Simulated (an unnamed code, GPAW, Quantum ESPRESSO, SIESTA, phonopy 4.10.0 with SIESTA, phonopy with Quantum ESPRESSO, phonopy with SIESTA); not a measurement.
# LaW (Pm-3m): modes at Γ in several programs, part 2 of 2

Aim: the zone-centre modes of LaW (Pm-3m) from the forces on displaced atoms, in more than one program.

Quantum ESPRESSO 7.5; DFT PBE, plane waves, GBRV ultrasoft pseudopotentials (first level; the others are named where they enter).

So far, highest optical zone-centre mode (no LO-TO term) (cm⁻¹): step 5 (force constants by phonopy, Quantum ESPRESSO PBE (own cell)) 116; step 8 (from forces to phonons, SIESTA PBE TZP (own cell)) 140.

The structure was built from a prototype and need not be the compound's stable phase.

## 12. From forces to phonons, SIESTA PBE DZP (own cell)

phonons.py reads:

```python
import numpy as np
import phonopy

ph = phonopy.load('phonopy_disp.yaml', produce_fc=False, is_nac=False)
f = np.load('forces.npy')
ph.forces = f - f.mean(axis=1, keepdims=True)
ph.produce_force_constants()
ph.symmetrize_force_constants()
ph.run_qpoints([[0, 0, 0]])
print('THz', np.round(ph.qpoints.frequencies[0], 3))
ph.set_irreps([0, 0, 0], degeneracy_tolerance=0.05)
ph.show_irreps()
```

Launch:

```bash
> python phonons.py
```

Numbers from this step:

```
highest optical zone-centre mode (no LO-TO term) : 131.3 cm⁻¹
lowest optical zone-centre mode                  : 131.3 cm⁻¹
```

No LO-TO term; unit eigenvectors of the mass-weighted matrix. Modes at Γ, with each element's share of the kinetic energy:

```
mode  frequency (cm⁻¹)  symmetry  La %  W %
   1               0.0       T1u    43   57
   2               0.0       T1u    43   57
   3               0.0       T1u    43   57
   4             131.3       T1u    57   43
   5             131.3       T1u    57   43
   6             131.3       T1u    57   43
```

The highest optical mode goes from 116 cm⁻¹ in the first level to 131 cm⁻¹, in a cell 2.1 % smaller, which alone would push it that way.

## 13. The two compared: Quantum ESPRESSO PBE GBRV ultrasoft 40 (own cell) and SIESTA PBE DZP (own cell)

The SIESTA run has an energy shift of 0.02 Ry.

Numbers from this step:

- root-mean-square difference: 15.23 cm⁻¹
- largest difference: 15.23 cm⁻¹

Optical modes, paired by symmetry label. Frequencies side by side, by row:

```
q (reciprocal lattice)  mode  Quantum ESPRESSO PBE GBRV ultrasoft 40 (own cell) (cm⁻¹)  SIESTA PBE DZP (own cell) (cm⁻¹)
                 0 0 0     4                                                       116                             131.3
                 0 0 0     5                                                       116                             131.3
                 0 0 0     6                                                       116                             131.3
```

The largest difference on the solved modes is 15.2 cm⁻¹, 13 % of the first level's highest frequency, on a mode that goes from 116 to 131 cm⁻¹. With one functional a miss of this size is no scatter between programs: it points to the atomic-orbital basis or the pseudopotentials of the second run.

## 14. Displaced cells, GPAW PBE szp(dzp)

Atomic orbitals (szp(dzp)) on a grid make a smaller and less complete basis than plane waves.

This step: DFT PBE, scalar-relativistic, numerical atomic orbitals (szp(dzp)), GPAW PAW setups (GPAW 26.7.0).

forces.py reads:

```python
import os
import numpy as np
from ase.io import read, write
from gpaw import GPAW, FermiDirac
from glob import glob
from ase.parallel import parprint, world

def calculator(label):
    return GPAW(mode='lcao', basis='szp(dzp)', h=0.14, xc='PBE', kpts={'size': (12, 12, 12), 'gamma': True},
                occupations=FermiDirac(0.1), convergence={'density': 1e-7}, maxiter=200, txt=label + '.txt')

forces = []
for name in sorted(glob('POSCAR-*')):
    atoms = read(name, format='vasp')
    atoms.calc = calculator(name.replace('POSCAR', 'disp'))
    forces.append(atoms.get_forces())
    parprint(name, 'energy', round(atoms.get_potential_energy(), 6), 'eV  largest force', round(float(abs(forces[-1]).max()), 5), 'eV/A', flush=True)
if world.rank == 0:
    np.save('forces.npy', np.array(forces))
```

POSCAR reads:

```
La W 
 1.0000000000000000
     3.6290645999999995    0.0000000000000000    0.0000000000000000
     0.0000000000000000    3.6290645999999995    0.0000000000000000
     0.0000000000000000    0.0000000000000000    3.6290645999999995
 La  W  
   1   1
Direct
  0.0000000000000000  0.0000000000000000  0.0000000000000000
  0.4999999999999999  0.4999999999999999  0.4999999999999999
```

displace.py reads:

```python
import phonopy
from phonopy.interface.calculator import read_crystal_structure, write_supercells_with_displacements

cell, info = read_crystal_structure('POSCAR', interface_mode='vasp')
ph = phonopy.Phonopy(cell, supercell_matrix=[1, 1, 1], primitive_matrix='P')
ph.generate_displacements(distance=0.03)
write_supercells_with_displacements('vasp', ph.supercell, ph.supercells_with_displacements)
ph.save('phonopy_disp.yaml')
print(len(ph.supercells_with_displacements), 'displaced supercells of', len(ph.supercell), 'atoms')
```

Launch:

```bash
> python displace.py
> mpirun -n 4 gpaw python forces.py
```

The run ended with an error: “Errorcode: 42”.

The program stopped before it gave forces, so this level gives no phonons.

## 15. The ladder

Results are set side by side.

Optical modes at the zone centre, no LO-TO term. Levels:

```
                                            level  volume (Å³/atom)  highest (cm⁻¹)  median (cm⁻¹)  lowest optical (cm⁻¹)  imaginary modes
Quantum ESPRESSO PBE GBRV ultrasoft 40 (own cell)              23.9             116            116                    116                0
                        SIESTA PBE TZP (own cell)             24.82           140.4          140.4                  140.4                0
                        SIESTA PBE DZP (own cell)             23.39           131.3          131.3                  131.3                0
```

The highest mode spans 116.0 to 140.4 cm⁻¹ over the rows.

## 16. What came out

```
space group after relaxation                                                       : Pm-3m
highest and lowest optical mode, Quantum ESPRESSO PBE GBRV ultrasoft 40 (own cell) : 116 and 116 cm⁻¹
highest and lowest optical mode, SIESTA PBE TZP (own cell)                         : 140 and 140 cm⁻¹
highest and lowest optical mode, SIESTA PBE DZP (own cell)                         : 131 and 131 cm⁻¹
highest optical zone-centre mode (no LO-TO term) (first level)                     : 116.0 cm⁻¹
```

In words: With Quantum ESPRESSO PBE the optical modes of LaW at the zone centre lie at 116 cm⁻¹, so it is stable at Γ. Each in its own relaxed cell, SIESTA PBE DZP misses Quantum ESPRESSO PBE GBRV ultrasoft 40 by 13 %, and SIESTA PBE TZP, the farthest, misses it by 21 % of its highest frequency (root mean square). SIESTA PBE TZP (own cell) and SIESTA PBE DZP (own cell) stand 7.9 % apart by the same measure, nearer to each other than either is to the first. No phonons were obtained from GPAW PBE szp(dzp). No row of the table has an imaginary mode at the zone centre; other wavevectors were not solved. These are harmonic frequencies at zero temperature: anharmonic shifts and linewidths and thermal expansion are left out. Spin-orbit coupling is left out, which can matter for the heavy elements here. In a metal the frequencies hang on the k mesh and the smearing, most of all near Kohn anomalies. The runs are without spin polarisation, although the cell has an odd electron count or an open d or f shell, so a magnetic state was not tested. The structure is a hypothetical one, built on a prototype. The electrons are smeared by 0.1 eV in the forces, which acts like an electron temperature; in a metal or semimetal, modes can move by several per cent with it and with the k mesh.

[Host names and launcher messages were left out of these logs when they were recorded.]

[Logs are printed without paths, hosts, clocks, repeated set-up lines and the standing remarks that a program may print on its own settings, such as how far it seeks lower states.]

[Hosts, paths, dates, database ids (printed as entryN), source tags and the programs' standing remarks are cut or masked in the printed files.]
